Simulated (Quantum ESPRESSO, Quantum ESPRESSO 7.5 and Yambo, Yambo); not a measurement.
## Quasiparticle gap of HfS2 (1T monolayer) in Yambo

How does a plane-wave GW calculation on HfS2 (1T monolayer) run from the first input to the gap?

Method: PBE and many-body steps on it, plane waves, in Quantum ESPRESSO 7.5 and Yambo 5.3.0.

### Step 1. Set-up

The cell holds 3 atoms: 1 Hf and 2 S. Cell: a = 3.650 Å, b = 3.650 Å, c = 16.000 Å, α = 90.0°, β = 90.0°, γ = 120.0°. Vacuum lies along c.

The structure was relaxed with PBE. The runs that relaxed it are not among those shown. Spin-orbit coupling is left out unless a step names it.

### Step 2. Ground state

This step: Quantum ESPRESSO 7.5; DFT, PBE, plane waves, norm-conserving pseudopotentials.

The ground-state density comes first.

pw.in

```
&control
  calculation = 'scf'
  prefix = 'x'
  outdir = 'o'
  pseudo_dir = 'pseudo'
/
&system
  ibrav = 0
  nat = 3
  ntyp = 2
  ecutwfc = 50.0
  nbnd = 17
  force_symmorphic = .true.
/
&electrons
  conv_thr = 1e-10
  electron_maxstep = 80
  mixing_beta = 0.5
/
ATOMIC_SPECIES
  Hf 178.49 Hf.upf
  S 32.06 S.upf
CELL_PARAMETERS angstrom
  3.6503294303 -0.0000000001 0.0000000000
  -1.8251647151 3.1612780188 0.0000000000
  0.0000000000 0.0000000000 16.0000000000
ATOMIC_POSITIONS crystal
  Hf 0.0000000000 0.0000000000 0.5000000000
  S 0.3333333333 0.6666666667 0.5903235816
  S 0.6666666667 0.3333333333 0.4096764184
K_POINTS automatic
  9 9 1 0 0 0
```

The run is started by

```console
OMP_NUM_THREADS=1 mpirun -n 8 pw.x -nk 8 -in pw.in > pw.out
```

What it wrote:

```text
Program PWSCF v.7.5 starts

     This program is part of the open-source Quantum ESPRESSO suite
     for quantum simulation of materials; please cite
         "P. Giannozzi et al., J. Phys.:Condens. Matter 21 395502 (2009);
         "P. Giannozzi et al., J. Phys.:Condens. Matter 29 465901 (2017);
         "P. Giannozzi et al., J. Chem. Phys. 152 154105 (2020);
     in publications or presentations arising from this work. More details at
     Message from routine setup:
     using ibrav=0 with symmetry is DISCOURAGED, use correct ibrav instead

     G-vector sticks info

     bravais-lattice index     =            0
     lattice parameter (alat)  =       6.8981  a.u.
     unit-cell volume          =    1245.9808 (a.u.)^3
     number of atoms/cell      =            3
     number of atomic types    =            2
     number of electrons       =        24.00
     number of Kohn-Sham states=           17
     kinetic-energy cutoff     =      50.0000  Ry
     charge density cutoff     =     200.0000  Ry
     scf convergence threshold =      1.0E-10
     mixing beta               =       0.5000
     number of iterations used =            8  plain     mixing
     Exchange-correlation= PBE
                           (   1   4   3   4   0   0   0)

     celldm(1)=   6.898123  celldm(2)=   0.000000  celldm(3)=   0.000000
     celldm(4)=   0.000000  celldm(5)=   0.000000  celldm(6)=   0.000000

     crystal axes: (cart. coord. in units of alat)
               a(1) = (   1.000000  -0.000000   0.000000 )
               a(2) = (  -0.500000   0.866025   0.000000 )
               a(3) = (   0.000000   0.000000   4.383166 )

     reciprocal axes: (cart. coord. in units 2 pi/alat)
               b(1) = (  1.000000  0.577350 -0.000000 )
               b(2) = (  0.000000  1.154701 -0.000000 )
               b(3) = ( -0.000000 -0.000000  0.228146 )
     Pseudo is Norm-conserving + core correction, Zval = 12.0
     Generated using ONCVPSP code by D. R. Hamann
     Using radial grid of 1656 points,  8 beta functions with:
     Pseudo is Norm-conserving + core correction, Zval =  6.0
     Generated using ONCVPSP code by D. R. Hamann
     Using radial grid of 1146 points,  6 beta functions with:
     Hf               12.00   178.49000     Hf( 1.00)
     S                 6.00    32.06000     S ( 1.00)

     12 Sym. Ops., with inversion, found

   Cartesian axes

     site n.     atom                  positions (alat units)
         1        Hf     tau(   1) = (   0.0000000   0.0000000   2.1915830  )
         2        S      tau(   2) = (  -0.0000000   0.5773503   2.5874863  )
         3        S      tau(   3) = (   0.5000000   0.2886751   1.7956798  )

     number of k points=    12
                       cart. coord. in units 2pi/alat
        k(    1) = (   0.0000000   0.0000000   0.0000000), wk =   0.0246914
        k(    2) = (   0.0000000   0.1283001   0.0000000), wk =   0.1481481
        k(    3) = (   0.0000000   0.2566001   0.0000000), wk =   0.1481481
        k(    4) = (   0.0000000   0.3849002   0.0000000), wk =   0.1481481
        k(    5) = (   0.0000000   0.5132002   0.0000000), wk =   0.1481481
        k(    6) = (   0.1111111   0.1924501   0.0000000), wk =   0.1481481
        k(    7) = (   0.1111111   0.3207501   0.0000000), wk =   0.2962963
        k(    8) = (   0.1111111   0.4490502   0.0000000), wk =   0.2962963
        k(    9) = (   0.1111111   0.5773503   0.0000000), wk =   0.1481481
        k(   10) = (   0.2222222   0.3849002   0.0000000), wk =   0.1481481
        k(   11) = (   0.2222222   0.5132002   0.0000000), wk =   0.2962963
        k(   12) = (   0.3333333   0.5773503   0.0000000), wk =   0.0493827

     Dense  grid:    59441 G-vectors     FFT dimensions: (  32,  32, 144)

     Initial potential from superposition of free atoms

     starting charge      23.9981, renormalised to      24.0000
     Starting wfcs are   18 randomized atomic wfcs

     per-process dynamical memory:    47.0 Mb

     Self-consistent Calculation

     iteration #  1     ecut=    50.00 Ry     beta= 0.50

     Threshold (ethr) on eigenvalues was too large:
     Diagonalizing with lowered threshold

     total energy              =    -157.25766256 Ry
     estimated scf accuracy    <       0.22849625 Ry

     iteration #  2     ecut=    50.00 Ry     beta= 0.50

     total energy              =    -157.29606436 Ry
     estimated scf accuracy    <       0.09990879 Ry

     iteration #  3     ecut=    50.00 Ry     beta= 0.50

     total energy              =    -157.32026443 Ry
     estimated scf accuracy    <       0.01079452 Ry

     iteration #  4     ecut=    50.00 Ry     beta= 0.50

     total energy              =    -157.32143968 Ry
     estimated scf accuracy    <       0.00099329 Ry

     iteration #  5     ecut=    50.00 Ry     beta= 0.50

     total energy              =    -157.32157105 Ry
     estimated scf accuracy    <       0.00019049 Ry

     iteration #  6     ecut=    50.00 Ry     beta= 0.50

     total energy              =    -157.32162218 Ry
     estimated scf accuracy    <       0.00001311 Ry

     iteration #  7     ecut=    50.00 Ry     beta= 0.50

     total energy              =    -157.32162329 Ry
     estimated scf accuracy    <       0.00000155 Ry

     iteration #  8     ecut=    50.00 Ry     beta= 0.50

     total energy              =    -157.32162391 Ry
     estimated scf accuracy    <       0.00000036 Ry

     iteration #  9     ecut=    50.00 Ry     beta= 0.50

     total energy              =    -157.32162396 Ry
     estimated scf accuracy    <       0.00000002 Ry

     iteration # 10     ecut=    50.00 Ry     beta= 0.50

     total energy              =    -157.32162397 Ry
     estimated scf accuracy    <          3.4E-10 Ry

     iteration # 11     ecut=    50.00 Ry     beta= 0.50

     End of self-consistent calculation

          k = 0.0000 0.0000 0.0000 (  7443 PWs)   bands (ev):

   -63.4950 -32.1225 -32.0192 -32.0192 -14.2536 -12.8699  -5.4745  -4.0817
    -4.0817  -2.3247  -1.4963  -1.4963   0.6049   0.6049   1.3510   3.8242
     4.2307

          k = 0.0000 0.1283 0.0000 (  7459 PWs)   bands (ev):

   -63.4943 -32.1185 -32.0407 -32.0241 -14.1160 -12.8807  -5.3240  -4.3496
    -4.0105  -2.3033  -2.0691  -1.8088   0.6044   1.0069   1.6182   3.6098
     4.1618

          k = 0.0000 0.2566 0.0000 (  7429 PWs)   bands (ev):

   -63.4925 -32.1085 -32.0939 -32.0362 -13.7510 -12.9035  -5.0185  -4.6763
    -3.8653  -3.5871  -2.2836  -1.9318   0.3144   1.7018   2.1050   3.4406
     4.1734

          k = 0.0000 0.3849 0.0000 (  7430 PWs)   bands (ev):

     [... further k-points ...]

     highest occupied, lowest unoccupied level (ev):    -1.4963   -0.1440

!    total energy              =    -157.32162397 Ry
     estimated scf accuracy    <          7.1E-11 Ry

     The total energy is the sum of the following terms:
     one-electron contribution =    -523.90112904 Ry
     hartree contribution      =     261.79845913 Ry
     xc contribution           =     -41.21401667 Ry
     ewald contribution        =     145.99506261 Ry

     convergence has been achieved in  11 iterations

     XML data file, charge density, pseudopotentials, collected wavefunctions

=------------------------------------------------------------------------------=
   JOB DONE.
=------------------------------------------------------------------------------=
```

It took 8.7 s on 8 MPI ranks of Intel Xeon Platinum 8488C (Sapphire Rapids), shared host; peak memory 0.72 GiB; 66 s of CPU time.

Numbers from this step:

```
total energy               : -2140.4697 eV
gap                        : 1.352 eV
k of the valence top       : 0, 0, 0
k of the conduction bottom : 0, 0.4444, 0
least direct gap           : 2.101 eV
```

The gap is indirect, with the least direct gap 0.75 eV higher.

### Step 3. Bands along the symmetry lines

Levels along a band path, at the cheap level, show where the edges lie and whether the meshes to come will hold them.

pw.in

```
&control
  calculation = 'bands'
  prefix = 'x'
  outdir = 'o'
  pseudo_dir = 'pseudo'
/
&system
  ibrav = 0
  nat = 3
  ntyp = 2
  ecutwfc = 50.0
  nbnd = 18
  force_symmorphic = .true.
/
&electrons
  conv_thr = 1e-9
  electron_maxstep = 80
  diago_full_acc = .true.
  diago_thr_init = 5e-6
/
ATOMIC_SPECIES
  Hf 178.49 Hf.upf
  S 32.06 S.upf
CELL_PARAMETERS angstrom
  3.6503294303 -0.0000000001 0.0000000000
  -1.8251647151 3.1612780188 0.0000000000
  0.0000000000 0.0000000000 16.0000000000
ATOMIC_POSITIONS crystal
  Hf 0.0000000000 0.0000000000 0.5000000000
  S 0.3333333333 0.6666666667 0.5903235816
  S 0.6666666667 0.3333333333 0.4096764184
K_POINTS crystal
  25
  0.00000000 0.00000000 0.00000000 1
  0.06250000 0.00000000 0.00000000 1
  0.12500000 0.00000000 0.00000000 1
  0.18750000 0.00000000 0.00000000 1
  0.25000000 0.00000000 0.00000000 1
  0.31250000 0.00000000 0.00000000 1
  0.37500000 0.00000000 0.00000000 1
  0.43750000 0.00000000 0.00000000 1
  0.50000000 0.00000000 0.00000000 1
  0.47916667 0.04166667 0.00000000 1
  0.45833333 0.08333333 0.00000000 1
  0.43750000 0.12500000 0.00000000 1
  0.41666666 0.16666666 0.00000000 1
  0.39583333 0.20833333 0.00000000 1
  0.37500000 0.25000000 0.00000000 1
  0.35416666 0.29166666 0.00000000 1
  0.33333333 0.33333333 0.00000000 1
  0.29166666 0.29166666 0.00000000 1
  0.25000000 0.25000000 0.00000000 1
  0.20833333 0.20833333 0.00000000 1
  0.16666666 0.16666666 0.00000000 1
  0.12500000 0.12500000 0.00000000 1
  0.08333333 0.08333333 0.00000000 1
  0.04166667 0.04166667 0.00000000 1
  0.00000000 0.00000000 0.00000000 1
```

What it wrote:

```text
[banner, memory and clock lines left out]
Program PWSCF v.7.5 starts

     Atomic positions and unit cell read from directory:
     o/x.save/

     Message from routine setup:
     using ibrav=0 with symmetry is DISCOURAGED, use correct ibrav instead

     G-vector sticks info

     bravais-lattice index     =            0
     lattice parameter (alat)  =       6.8981  a.u.
     unit-cell volume          =    1245.9808 (a.u.)^3
     number of atoms/cell      =            3
     number of atomic types    =            2
     number of electrons       =        24.00
     number of Kohn-Sham states=           18
     kinetic-energy cutoff     =      50.0000  Ry
     charge density cutoff     =     200.0000  Ry
     Exchange-correlation= PBE
                           (   1   4   3   4   0   0   0)

     celldm(1)=   6.898123  celldm(2)=   0.000000  celldm(3)=   0.000000
     celldm(4)=   0.000000  celldm(5)=   0.000000  celldm(6)=   0.000000

     crystal axes: (cart. coord. in units of alat)
               a(1) = (   1.000000  -0.000000   0.000000 )
               a(2) = (  -0.500000   0.866025   0.000000 )
               a(3) = (   0.000000   0.000000   4.383166 )

     reciprocal axes: (cart. coord. in units 2 pi/alat)
               b(1) = (  1.000000  0.577350 -0.000000 )
               b(2) = (  0.000000  1.154701 -0.000000 )
               b(3) = ( -0.000000 -0.000000  0.228146 )
     Pseudo is Norm-conserving + core correction, Zval = 12.0
     Generated using ONCVPSP code by D. R. Hamann
     Using radial grid of 1656 points,  8 beta functions with:
     Pseudo is Norm-conserving + core correction, Zval =  6.0
     Generated using ONCVPSP code by D. R. Hamann
     Using radial grid of 1146 points,  6 beta functions with:
     Hf               12.00   178.49000     Hf( 1.00)
     S                 6.00    32.06000     S ( 1.00)

     12 Sym. Ops., with inversion, found

   Cartesian axes

     site n.     atom                  positions (alat units)
         1        Hf     tau(   1) = (   0.0000000   0.0000000   2.1915830  )
         2        S      tau(   2) = (  -0.0000000   0.5773503   2.5874863  )
         3        S      tau(   3) = (   0.5000000   0.2886751   1.7956798  )

     number of k points=    25
                       cart. coord. in units 2pi/alat
        k(    1) = (   0.0000000   0.0000000   0.0000000), wk =   0.0800000
        k(    2) = (   0.0625000   0.0360844   0.0000000), wk =   0.0800000
        k(    3) = (   0.1250000   0.0721688   0.0000000), wk =   0.0800000
[...]
[... 13 further rows ...]
        k(   24) = (   0.0416667   0.0721688   0.0000000), wk =   0.0800000
        k(   25) = (   0.0000000   0.0000000   0.0000000), wk =   0.0800000

     Dense  grid:    59441 G-vectors     FFT dimensions: (  32,  32, 144)

     The potential is recalculated from file :
     o/x.save/charge-density

     Starting wfcs are   18 randomized atomic wfcs

     Band Structure Calculation

     End of band structure calculation

          k = 0.0000 0.0000 0.0000 (  7443 PWs)   bands (ev):

   -63.4950 -32.1226 -32.0193 -32.0193 -14.2535 -12.8699  -5.4745  -4.0817
    -4.0817  -2.3247  -1.4963  -1.4963   0.6049   0.6049   1.3510   3.8242
     4.2307   4.2307

          k = 0.0625 0.0361 0.0000 (  7455 PWs)   bands (ev):

   -63.4948 -32.1213 -32.0263 -32.0209 -14.2092 -12.8734  -5.4255  -4.1827
[...]
3.9777   4.2029

          k = 0.1250 0.0722 0.0000 (  7459 PWs)   bands (ev):

[...]
4.1517   4.3193

[...]
k = 0.0417 0.0722 0.0000 (  7459 PWs)   bands (ev):

[...]
3.9813   4.2030

          k = 0.0000 0.0000 0.0000 (  7443 PWs)   bands (ev):

   -63.4950 -32.1226 -32.0193 -32.0193 -14.2535 -12.8699  -5.4745  -4.0817
    -4.0817  -2.3247  -1.4963  -1.4963   0.6049   0.6049   1.3510   3.8242
     4.2307   4.2307

     XML data file, pseudopotentials, collected wavefunctions
```

Wall time 5.4 s (8 MPI ranks); peak memory 0.65 GiB.

Numbers from this step:

```
gap                        : 1.333 eV
k of the valence top       : 0, 0, 0
k of the conduction bottom : 0.5, 0, 0
least direct gap           : 2.101 eV
```

The gap is 1.333 eV, −0.019 eV from the run before at this level.

The electronic bands at the labelled points (eV, zero at the top of the highest filled band):

```
  point  band 9  band 10  band 11  band 12  band 13  band 14  band 15  band 16
      Γ   -2.59    -0.83     0.00     0.00     2.10     2.10     2.85     5.32
halfway   -2.34    -2.33    -0.88    -0.49     1.72     3.35     3.71     5.05
      M   -2.36    -2.21    -1.24    -1.04     1.33     4.12     4.16     6.24
halfway   -2.34    -2.17    -1.84    -1.32     2.15     3.86     3.95     5.64
      K   -3.35    -1.80    -1.80    -1.73     2.81     3.65     3.65     5.93
halfway   -2.65    -2.08    -1.52    -0.53     2.45     2.70     4.13     5.04
      Γ   -2.59    -0.83     0.00     0.00     2.10     2.10     2.85     5.32
```

### Step 4. Empty states on the mesh, 6×6×1 mesh, 257 bands

The sums over transitions need many empty states on a uniform mesh; this step solves for them.

pw.in

```
&control
  calculation = 'nscf'
  prefix = 'x'
  outdir = 'o'
  pseudo_dir = 'pseudo'
/
&system
  ibrav = 0
  nat = 3
  ntyp = 2
  ecutwfc = 50.0
  nbnd = 257
  force_symmorphic = .true.
/
&electrons
  conv_thr = 1e-9
  electron_maxstep = 80
  diago_full_acc = .true.
  diago_thr_init = 5e-6
/
ATOMIC_SPECIES
  Hf 178.49 Hf.upf
  S 32.06 S.upf
CELL_PARAMETERS angstrom
  3.6503294303 -0.0000000001 0.0000000000
  -1.8251647151 3.1612780188 0.0000000000
  0.0000000000 0.0000000000 16.0000000000
ATOMIC_POSITIONS crystal
  Hf 0.0000000000 0.0000000000 0.5000000000
  S 0.3333333333 0.6666666667 0.5903235816
  S 0.6666666667 0.3333333333 0.4096764184
K_POINTS automatic
  6 6 1 0 0 0
```

The run is started by

```console
OMP_NUM_THREADS=1 mpirun -n 8 pw.x -nk 4 -in pw.in > pw.out
```

What it wrote:

```text
[banner, memory and clock lines left out]
Program PWSCF v.7.5 starts

     Atomic positions and unit cell read from directory:
     o/x.save/

     Message from routine setup:
     using ibrav=0 with symmetry is DISCOURAGED, use correct ibrav instead

     bravais-lattice index     =            0
     lattice parameter (alat)  =       6.8981  a.u.
     unit-cell volume          =    1245.9808 (a.u.)^3
     number of atoms/cell      =            3
     number of atomic types    =            2
     number of electrons       =        24.00
     number of Kohn-Sham states=          257
     kinetic-energy cutoff     =      50.0000  Ry
     charge density cutoff     =     200.0000  Ry
     Exchange-correlation= PBE
                           (   1   4   3   4   0   0   0)

     celldm(1)=   6.898123  celldm(2)=   0.000000  celldm(3)=   0.000000
     celldm(4)=   0.000000  celldm(5)=   0.000000  celldm(6)=   0.000000

     crystal axes: (cart. coord. in units of alat)
               a(1) = (   1.000000  -0.000000   0.000000 )
               a(2) = (  -0.500000   0.866025   0.000000 )
               a(3) = (   0.000000   0.000000   4.383166 )

     reciprocal axes: (cart. coord. in units 2 pi/alat)
               b(1) = (  1.000000  0.577350 -0.000000 )
               b(2) = (  0.000000  1.154701 -0.000000 )
               b(3) = ( -0.000000 -0.000000  0.228146 )
     Pseudo is Norm-conserving + core correction, Zval = 12.0
     Generated using ONCVPSP code by D. R. Hamann
     Using radial grid of 1656 points,  8 beta functions with:
     Pseudo is Norm-conserving + core correction, Zval =  6.0
     Generated using ONCVPSP code by D. R. Hamann
     Using radial grid of 1146 points,  6 beta functions with:
     Hf               12.00   178.49000     Hf( 1.00)
     S                 6.00    32.06000     S ( 1.00)

     12 Sym. Ops., with inversion, found

   Cartesian axes

     site n.     atom                  positions (alat units)
         1        Hf     tau(   1) = (   0.0000000   0.0000000   2.1915830  )
         2        S      tau(   2) = (  -0.0000000   0.5773503   2.5874863  )
         3        S      tau(   3) = (   0.5000000   0.2886751   1.7956798  )

     number of k points=     7
                       cart. coord. in units 2pi/alat
        k(    1) = (   0.0000000   0.0000000   0.0000000), wk =   0.0555556
        k(    2) = (   0.0000000   0.1924501   0.0000000), wk =   0.3333333
        k(    3) = (   0.0000000   0.3849002   0.0000000), wk =   0.3333333
        k(    4) = (  -0.0000000  -0.5773503   0.0000000), wk =   0.1666667
        k(    5) = (   0.1666667   0.2886751   0.0000000), wk =   0.3333333
        k(    6) = (   0.1666667   0.4811252   0.0000000), wk =   0.6666667
        k(    7) = (   0.3333333   0.5773503   0.0000000), wk =   0.1111111

     Dense  grid:    59441 G-vectors     FFT dimensions: (  32,  32, 144)

     The potential is recalculated from file :
     o/x.save/charge-density

     Starting wfcs are   18 randomized atomic wfcs +  239 random wfcs

     Band Structure Calculation

     End of band structure calculation

          k = 0.0000 0.0000 0.0000 (  7443 PWs)   bands (ev):

   -63.4950 -32.1226 -32.0193 -32.0193 -14.2535 -12.8699  -5.4745  -4.0817
    -4.0817  -2.3247  -1.4963  -1.4963   0.6049   0.6049   1.3510   3.8242
     4.2307   4.2307   4.5643   4.8096   5.1686   6.8245   7.5810   8.2381
[...]
[... 21 further rows ...]
[...]
66.9306

          k = 0.0000 0.1925 0.0000 (  7435 PWs)   bands (ev):

[...]
[... 21 further rows ...]
[...]
67.6201

          k = 0.0000 0.3849 0.0000 (  7430 PWs)   bands (ev):

[...]
26.8068  27.5051  27.5761  27.7131  27.9135  28.4382  28.8741  29.1192
     [... 21 further rows ...]
    66.8913  67.1007  67.2109  67.4384  67.5382  67.7550  67.7821  68.0003
    68.2384

          k =-0.0000-0.5774 0.0000 (  7426 PWs)   bands (ev):

     [... further k-points ...]

     highest occupied, lowest unoccupied level (ev):    -1.4963   -0.1634

     XML data file, pseudopotentials, collected wavefunctions
```

Wall time 20 s (8 MPI ranks); peak memory 1.2 GiB; 2.6 min of CPU time.

Numbers from this step:

```
gap                                                           : 1.333 eV
k of the valence top                                          : 0, 0, 0
k of the conduction bottom                                    : 0, -0.5, 0
least direct gap                                              : 2.101 eV
k points computed                                             : 7
lowest point of the top converged band, above the valence top : 68.4268 eV
```

On this mesh the gap is 1.333 eV.

(Continued in part 2 of 2.)

[Paths, hosts, dates, memory and timing lines, banners, echoed tables and standing remarks are left out of the program output.]

[Logs are printed without paths, hosts, clocks, repeated set-up lines and the standing remarks that a program may print on its own settings, such as how far it seeks lower states.]

[Runs of the session that timed out or met a known fault of the program may be left out.]

[Hosts, paths, dates, database ids (printed as entryN), source tags and the programs' standing remarks are cut or masked in the printed files.]
